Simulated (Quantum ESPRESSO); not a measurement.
# Nickel: spin spirals in supercells

Wanted: E(q) of Nickel at simple fractions of a reciprocal vector.

Main program and level: Quantum ESPRESSO 7.5; LDA; plane waves with GBRV 1.5 LDA potentials, no spin-orbit coupling, flat spiral in a supercell.

### 1. Set-up

Symmetry: Fm-3m, No. 225, cubic system. The conventional cell has a = 3.524 Å, b = 3.524 Å, c = 3.524 Å, α = 90.00°, β = 90.00°, γ = 90.00°. Nearest to Ni lie 12 Ni at 2.49 Å.

The cell comes from the Crystallography Open Database.

### 2. Parallel moments, one cell

Contents of pw.in:

```
&CONTROL
  calculation = 'scf'
  prefix = 'pwscf'
  outdir = './tmp'
  pseudo_dir = './pseudo'
  disk_io = 'nowf'
/
&SYSTEM
  ibrav = 0
  nat = 1
  ntyp = 1
  ecutwfc = 34
  ecutrho = 238
  nbnd = 30
  occupations = 'smearing'
  smearing = 'fd'
  degauss = 0.00999582
  noncolin = .true.
  starting_magnetization(1) = 0.0556
  angle1(1) = 90
  angle2(1) = 0
/
&ELECTRONS
  conv_thr = 1d-08
  electron_maxstep = 150
  mixing_beta = 0.3
/
ATOMIC_SPECIES
Ni     58.6934 ni_lda_v1.4.uspp.F.UPF
CELL_PARAMETERS bohr
   0.0000000000    3.3295745994    3.3295745994
   3.3295745994    0.0000000000    3.3295745994
   3.3295745994    3.3295745994    0.0000000000
ATOMIC_POSITIONS crystal
Ni      0.0000000000    0.0000000000    0.0000000000
K_POINTS automatic
12 8 8 0 0 0
```

Started as:

```
> OMP_NUM_THREADS=1 mpirun -n 4 pw.x -nk 4 -in pw.in > pw.out
```

Log:

```text
Program PWSCF v.7.5 starts

     Message from routine setup:
     using ibrav=0 with symmetry is DISCOURAGED, use correct ibrav instead

     K-points division:     npool     =       4
     Subspace diagonalization in iterative solution of the eigenvalue problem:

     G-vector sticks info
     --------------------
     sticks:   dense  smooth     PW     G-vecs:    dense   smooth      PW
     Sum         367     211     85                 4621     1989     459

     Using Slab Decomposition

     bravais-lattice index     =            0
     lattice parameter (alat)  =       4.7087  a.u.
     unit-cell volume          =      73.8238 (a.u.)^3
     number of atoms/cell      =            1
     number of atomic types    =            1
     number of electrons       =        18.00
     number of Kohn-Sham states=           30
     kinetic-energy cutoff     =      34.0000  Ry
     charge density cutoff     =     238.0000  Ry
     scf convergence threshold =      1.0E-08
     mixing beta               =       0.3000
     number of iterations used =            8  plain     mixing
     Exchange-correlation=  SLA  PZ   NOGX NOGC
                           (   1   1   0   0   0   0   0)
     Noncollinear calculation without spin-orbit

     celldm(1)=   4.708730  celldm(2)=   0.000000  celldm(3)=   0.000000
     celldm(4)=   0.000000  celldm(5)=   0.000000  celldm(6)=   0.000000

     crystal axes: (cart. coord. in units of alat)
               a(1) = (   0.000000   0.707107   0.707107 )
               a(2) = (   0.707107   0.000000   0.707107 )
               a(3) = (   0.707107   0.707107   0.000000 )

     reciprocal axes: (cart. coord. in units 2 pi/alat)
               b(1) = ( -0.707107  0.707107  0.707107 )
               b(2) = (  0.707107 -0.707107  0.707107 )
               b(3) = (  0.707107  0.707107 -0.707107 )

     PseudoPot. # 1 for Ni read from file:
     ni_lda_v1.4.uspp.F.UPF
     Pseudo is Ultrasoft + core correction, Zval = 18.0
     Generated by new atomic code, or converted to UPF format
     Using radial grid of  865 points,  6 beta functions with:
                l(1) =   0
                l(2) =   0
                l(3) =   1
                l(4) =   1
                l(5) =   2
                l(6) =   2
     Q(r) pseudized with 10 coefficients,  rinner =    0.980   0.980   0.980
                                                       0.980   0.980

     atomic species   valence    mass     pseudopotential
     Ni               18.00    58.69340     Ni( 1.00)

     16 Sym. Ops., with inversion, found

   Cartesian axes

     site n.     atom                  positions (alat units)
         1        Ni     tau(   1) = (   0.0000000   0.0000000   0.0000000  )

     number of k points=   307  Fermi-Dirac smearing, width (Ry)=  0.0100

     Number of k-points >= 100: set verbosity='high' to print them.

     Dense  grid:     4621 G-vectors     FFT dimensions: (  24,  24,  24)

     Smooth grid:     1989 G-vectors     FFT dimensions: (  18,  18,  18)

     Check: negative core charge=   -0.000016
     Generating pointlists ...
     new r_m :   0.4125 (alat units)  1.9424 (a.u.) for type    1

     Initial potential from superposition of free atoms

     starting charge      16.0000, renormalised to      18.0000

 ==============================================================================
     atom number    1 relative position :    0.0000   0.0000   0.0000
     charge :    17.672885  (integrated on a sphere of radius 0.412)
     magnetization :          0.982612    0.000000    0.000000
     magnetization/charge:    0.055600    0.000000    0.000000
     polar coord.: r, theta, phi [deg] :     0.982612   90.000000    0.000000

 ==============================================================================
     Starting wfcs are   26 randomized atomic wfcs +    4 random wfcs

     Self-consistent Calculation

     iteration #  1     ecut=    34.00 Ry     beta= 0.30
     Davidson diagonalization with overlap
     ethr =  1.00E-02,  avg # of iterations =  5.0

     total energy              =    -336.35261623 Ry
     estimated scf accuracy    <      32.71873632 Ry

     total magnetization       =     0.19    -0.00    -0.00 Bohr mag/cell
     absolute magnetization    =     0.21 Bohr mag/cell

     iteration #  2     ecut=    34.00 Ry     beta= 0.30
     Davidson diagonalization with overlap
     ethr =  1.00E-02,  avg # of iterations =  3.0

     total energy              =    -342.87538353 Ry
     estimated scf accuracy    <       1.40467963 Ry

     total magnetization       =     0.37    -0.00    -0.00 Bohr mag/cell
     absolute magnetization    =     0.43 Bohr mag/cell

     iteration #  3     ecut=    34.00 Ry     beta= 0.30
     Davidson diagonalization with overlap
     ethr =  7.80E-03,  avg # of iterations =  1.9

     total energy              =    -343.15167400 Ry
     estimated scf accuracy    <       0.05626673 Ry

     total magnetization       =     0.65    -0.00    -0.00 Bohr mag/cell
     absolute magnetization    =     0.71 Bohr mag/cell

     [... further iterations left out ...]

     iteration #  8     ecut=    34.00 Ry     beta= 0.30
     Davidson diagonalization with overlap
     ethr =  2.94E-08,  avg # of iterations =  2.0

     total energy              =    -343.16243022 Ry
     estimated scf accuracy    <       0.00000100 Ry

     total magnetization       =     0.64     0.00    -0.00 Bohr mag/cell
     absolute magnetization    =     0.70 Bohr mag/cell

     iteration #  9     ecut=    34.00 Ry     beta= 0.30
     Davidson diagonalization with overlap
     ethr =  5.56E-09,  avg # of iterations =  2.0

     total energy              =    -343.16243057 Ry
     estimated scf accuracy    <       0.00000010 Ry

     total magnetization       =     0.64     0.00     0.00 Bohr mag/cell
     absolute magnetization    =     0.70 Bohr mag/cell

     iteration # 10     ecut=    34.00 Ry     beta= 0.30
     Davidson diagonalization with overlap
     ethr =  5.30E-10,  avg # of iterations =  1.0

     total energy              =    -343.16243058 Ry
     estimated scf accuracy    <       0.00000005 Ry

     total magnetization       =     0.64     0.00    -0.00 Bohr mag/cell
     absolute magnetization    =     0.70 Bohr mag/cell

     iteration # 11     ecut=    34.00 Ry     beta= 0.30
     Davidson diagonalization with overlap
     ethr =  2.94E-10,  avg # of iterations =  2.0

 ==============================================================================
     atom number    1 relative position :    0.0000   0.0000   0.0000
     charge :    16.711547  (integrated on a sphere of radius 0.412)
     magnetization :          0.666609   -0.000000   -0.000000
     magnetization/charge:    0.039889   -0.000000   -0.000000
     polar coord.: r, theta, phi [deg] :     0.666609   90.000000   -0.000000

 ==============================================================================

     End of self-consistent calculation

     Number of k-points >= 100: set verbosity='high' to print the bands.

     the Fermi energy is    17.2635 ev

!    total energy              =    -343.16243061 Ry
     estimated scf accuracy    <          3.4E-10 Ry
     smearing contrib. (-TS)   =      -0.00741656 Ry
     internal energy E=F+TS    =    -343.15501405 Ry

     The total energy is F=E-TS. E is the sum of the following terms:
     one-electron contribution =    -192.48704984 Ry
     hartree contribution      =     107.43107460 Ry
     xc contribution           =     -35.02319714 Ry
     ewald contribution        =    -223.07584166 Ry

     total magnetization       =     0.64    -0.00    -0.00 Bohr mag/cell
     absolute magnetization    =     0.70 Bohr mag/cell

     convergence has been achieved in  11 iterations

=------------------------------------------------------------------------------=
   JOB DONE.
=------------------------------------------------------------------------------=
```

Run time: 26 s. Hardware: 4 MPI ranks of Arm Neoverse V1, shared host; peak memory 0.27 GiB.

Spin moment in the atom's sphere by atom:

```
atom  x (μB)  y (μB)  z (μB)   size
 Ni1   0.667   0.000   0.000  0.667
```

Read from the output:

* smearing term TS: 0.1009 eV
* magnetization: 0.638, 0, 0 μB
* absolute magnetization: 0.704 μB
* final state: ferromagnetic

### 3. One turn in 2 cells along the input cell's a

Neighbouring cells are turned by 180° in the xy plane; the cell holds 2 atoms.

Contents of pw.in:

```
&CONTROL
  calculation = 'scf'
  prefix = 'pwscf'
  outdir = './tmp'
  pseudo_dir = './pseudo'
  disk_io = 'nowf'
/
&SYSTEM
  ibrav = 0
  nat = 2
  ntyp = 2
  ecutwfc = 34
  ecutrho = 238
  nbnd = 50
  occupations = 'smearing'
  smearing = 'fd'
  degauss = 0.00999582
  noncolin = .true.
  starting_magnetization(1) = 0.0556
  angle1(1) = 90
  angle2(1) = 0
  starting_magnetization(2) = 0.0556
  angle1(2) = 90
  angle2(2) = 180
/
&ELECTRONS
  conv_thr = 2d-08
  electron_maxstep = 150
  mixing_beta = 0.3
/
ATOMIC_SPECIES
Ni1    58.6934 ni_lda_v1.4.uspp.F.UPF
Ni2    58.6934 ni_lda_v1.4.uspp.F.UPF
CELL_PARAMETERS bohr
   0.0000000000    6.6591491988    6.6591491988
   3.3295745994    0.0000000000    3.3295745994
   3.3295745994    3.3295745994    0.0000000000
ATOMIC_POSITIONS crystal
Ni1     0.0000000000    0.0000000000    0.0000000000
Ni2     0.5000000000    0.0000000000    0.0000000000
K_POINTS automatic
6 8 8 0 0 0
```

Log:

```text
     [... lines left out ...]
Program PWSCF v.7.5 starts
     [... lines left out ...]
     number of atoms/cell      =            2
     [... lines left out ...]
     number of electrons       =        36.00
     number of Kohn-Sham states=           50
     kinetic-energy cutoff     =      34.0000  Ry
     charge density cutoff     =     238.0000  Ry
     scf convergence threshold =      2.0E-08
     [... lines left out ...]
     Noncollinear calculation without spin-orbit
     [... lines left out ...]
      4 Sym. Ops., with inversion, found
     [... lines left out ...]
     number of k points=   192  Fermi-Dirac smearing, width (Ry)=  0.0100
     [... lines left out ...]
     iteration # 23     ecut=    34.00 Ry     beta= 0.30
     [... lines left out ...]
     atom number    1 relative position :    0.0000   0.0000   0.0000
     [... lines left out ...]
     magnetization :          0.000209   -0.000201   -0.000201
     [... lines left out ...]
     atom number    2 relative position :    0.0000   0.3536   0.3536
     [... lines left out ...]
     magnetization :         -0.000194   -0.000200   -0.000200
     [... lines left out ...]
     the Fermi energy is    17.1252 ev
!    total energy              =    -686.32087081 Ry
     estimated scf accuracy    <          3.1E-09 Ry
     smearing contrib. (-TS)   =      -0.02208133 Ry
     [... lines left out ...]
     total magnetization       =     0.00    -0.00    -0.00 Bohr mag/cell
     absolute magnetization    =     0.00 Bohr mag/cell
     convergence has been achieved in  23 iterations
```

Wall time 1.9 min (4 MPI ranks); peak memory 0.41 GiB; 7.6 min of CPU time.

Spin moment in the atom's sphere by atom:

| atom | x (μB) | y (μB) | z (μB) | size |
| --- | --- | --- | --- | --- |
| Ni1 | 0.0002 | -0.0002 | -0.0002 | 0.0003 |
| Ni2 | -0.0002 | -0.0002 | -0.0002 | 0.0003 |

Numbers from this step:

```
smearing term TS       : 0.3004 eV
magnetization          : 0, 0, 0 μB
absolute magnetization : 0 μB
final state            : non-magnetic
```

### 4. One turn in 3 cells along the input cell's a

Neighbouring cells are turned by 120° in the xy plane; the cell holds 3 atoms.

Contents of pw.in:

```
&CONTROL
  calculation = 'scf'
  prefix = 'pwscf'
  outdir = './tmp'
  pseudo_dir = './pseudo'
  disk_io = 'nowf'
/
&SYSTEM
  ibrav = 0
  nat = 3
  ntyp = 3
  ecutwfc = 34
  ecutrho = 238
  nbnd = 72
  occupations = 'smearing'
  smearing = 'fd'
  degauss = 0.00999582
  noncolin = .true.
  starting_magnetization(1) = 0.0556
  angle1(1) = 90
  angle2(1) = 0
  starting_magnetization(2) = 0.0556
  angle1(2) = 90
  angle2(2) = 120.001
  starting_magnetization(3) = 0.0556
  angle1(3) = 90
  angle2(3) = -120.001
/
&ELECTRONS
  conv_thr = 3d-08
  electron_maxstep = 150
  mixing_beta = 0.3
/
ATOMIC_SPECIES
Ni1    58.6934 ni_lda_v1.4.uspp.F.UPF
Ni2    58.6934 ni_lda_v1.4.uspp.F.UPF
Ni3    58.6934 ni_lda_v1.4.uspp.F.UPF
CELL_PARAMETERS bohr
   0.0000000000    9.9887237982    9.9887237982
   3.3295745994    0.0000000000    3.3295745994
   3.3295745994    3.3295745994    0.0000000000
ATOMIC_POSITIONS crystal
Ni1     0.0000000000    0.0000000000    0.0000000000
Ni2     0.3333333333    0.0000000000    0.0000000000
Ni3     0.6666666667    0.0000000000    0.0000000000
K_POINTS automatic
4 8 8 0 0 0
```

Log:

```text
     [... lines left out ...]
Program PWSCF v.7.5 starts
     [... lines left out ...]
     number of atoms/cell      =            3
     [... lines left out ...]
     number of electrons       =        54.00
     number of Kohn-Sham states=           72
     kinetic-energy cutoff     =      34.0000  Ry
     charge density cutoff     =     238.0000  Ry
     scf convergence threshold =      3.0E-08
     [... lines left out ...]
     Noncollinear calculation without spin-orbit
     [... lines left out ...]
     No symmetry found
     [... lines left out ...]
     number of k points=   448  Fermi-Dirac smearing, width (Ry)=  0.0100
     [... lines left out ...]
     iteration # 23     ecut=    34.00 Ry     beta= 0.30
     [... lines left out ...]
     atom number    1 relative position :    0.0000   0.0000   0.0000
     [... lines left out ...]
     magnetization :         -0.002253    0.000959   -0.000004
     [... lines left out ...]
     atom number    2 relative position :    0.0000   0.2357   0.2357
     [... lines left out ...]
     magnetization :          0.001835   -0.001486   -0.000004
     [... lines left out ...]
     atom number    3 relative position :    0.0000   0.4714   0.4714
     [... lines left out ...]
     magnetization :          0.000771    0.001576    0.000000
     [... lines left out ...]
     the Fermi energy is    17.1252 ev
!    total energy              =   -1029.48130616 Ry
     estimated scf accuracy    <       0.00000002 Ry
     smearing contrib. (-TS)   =      -0.03312189 Ry
     [... lines left out ...]
     total magnetization       =     0.00     0.00    -0.00 Bohr mag/cell
     absolute magnetization    =     0.01 Bohr mag/cell
     convergence has been achieved in  23 iterations
```

It took 11 min on 4 MPI ranks; peak memory 1 GiB.

Spin moment in the atom's sphere by atom:

| atom | x (μB) | y (μB) | z (μB) | size |
| --- | --- | --- | --- | --- |
| Ni1 | -0.0023 | 0.0010 | 0.0000 | 0.0025 |
| Ni2 | 0.0018 | -0.0015 | 0.0000 | 0.0023 |
| Ni3 | 0.0008 | 0.0016 | 0.0000 | 0.0018 |

Read from the output:

```
smearing term TS       : 0.4506 eV
magnetization          : 0, 0.001, 0 μB
absolute magnetization : 0.007 μB
final state            : non-magnetic
```

(Part 1 of 2 ends here.)

[Logs and program files are shortened in this print: banners, set-up blocks, solver, clock and traceback lines can be left out without a mark of their own.]

[Logs are printed without paths, hosts, clocks, repeated set-up lines and the standing remarks that a program may print on its own settings, such as how far it seeks lower states.]

[Hosts, paths, dates, database ids (printed as entryN), source tags and the programs' standing remarks are cut or masked in the printed files.]

[Where a cell is said to come from a database of computed structures, the database is the Materials Project.]
